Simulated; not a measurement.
## alpha-Al2Se3 ferroelectric layer bilayer, AA: gap against applied field, fitted and tested on a withheld row

System: alpha-Al2Se3 ferroelectric layer bilayer, AA, 6 Se and 4 Al in the cell. Cell as run: a = 3.736, b = 3.736, c = 34.317 Å, angles 90.0, 90.0, 120.0°, 10 atoms. From the study “Alpha-Al2Se3 ferroelectric layer bilayer (AA) in a perpendicular field”.

Method: plane-wave DFT, PBE-D4, built-in PAW; response to a field along the normal, atoms held. The program's warnings: vacuum below Fermi and xc potential rough in thin density. Semilocal functionals give gaps that are too small, and excitons are not included. The field series itself is without spin-orbit coupling.

The smaller of the gaps on the path and on the k-mesh, counted as 0 under 0.03 eV.

The table, with one value held back:

```
applied field (V/Å)  gap (eV)
              -0.25    0.4262
              -0.03    0.2100
                  0    0.1938
               0.03    0.1790
               0.15    0.1306
               0.25         ?
```

What gap should the row at applied field = 0.25 V/Å hold? Fit a suitable law to the other rows.

**Law.** A field shifts band edges to first order where they sit on different layers and to second order through mixing, so the gap is fitted as a parabola in the field. In symbols, E_g = c0 + c1 F + c2 F², with gap in eV.

**Fit.** Least squares on 5 rows gives c0 = 0.193346, c1 = -0.607518 and c2 = 1.29166.

```
applied field (V/Å)  computed      fit  computed − fit
              -0.25    0.4262  0.42595         0.00025
              -0.03    0.2100  0.21273        -0.00273
                  0    0.1938  0.19335         0.00045
               0.03    0.1790  0.17628         0.00272
               0.15    0.1306  0.13128        -0.00068
```

The linear term is -0.608 eV per V/Å and the quadratic one 1.29 eV per (V/Å)².

**Prediction.** At applied field = 0.25 V/Å the law predicts 0.12220 eV. The computed value is 0.0987 eV, 0.02350 below the prediction (19.2 % of it). The row lies beyond the fitted rows, so this is an extrapolation. The miss is 13 times the rms residual of the fit, 0.00177.

So the prediction fails: the law follows the fitted rows but not this one.

Measured cost of this study's runs, whether or not they are used above (PBE-D4, Al2Se3, 10 atoms, k-mesh 12×12×1, cutoff 420 eV), all on 4 threads of Intel Xeon Platinum 8375C at 2.90GHz (Ice Lake), shared host:

| run | runs | wall time |
| --- | --- | --- |
| SCF, bands and DOS | 2 | 47 to 48 s each |
| SCF and bands | 4 | 28 to 30 s each |

[Logs are printed without paths, hosts, clocks, repeated set-up lines and the standing remarks that a program may print on its own settings, such as how far it seeks lower states.]

[Hosts, paths, dates, database ids (printed as entryN), source tags and the programs' standing remarks are cut or masked in the printed files.]

[Maps of the electrostatic potential energy from the program leave out the sawtooth potential of an applied field or a dipole correction, so their vacuum need not be flat; planar profiles and work functions include it.]
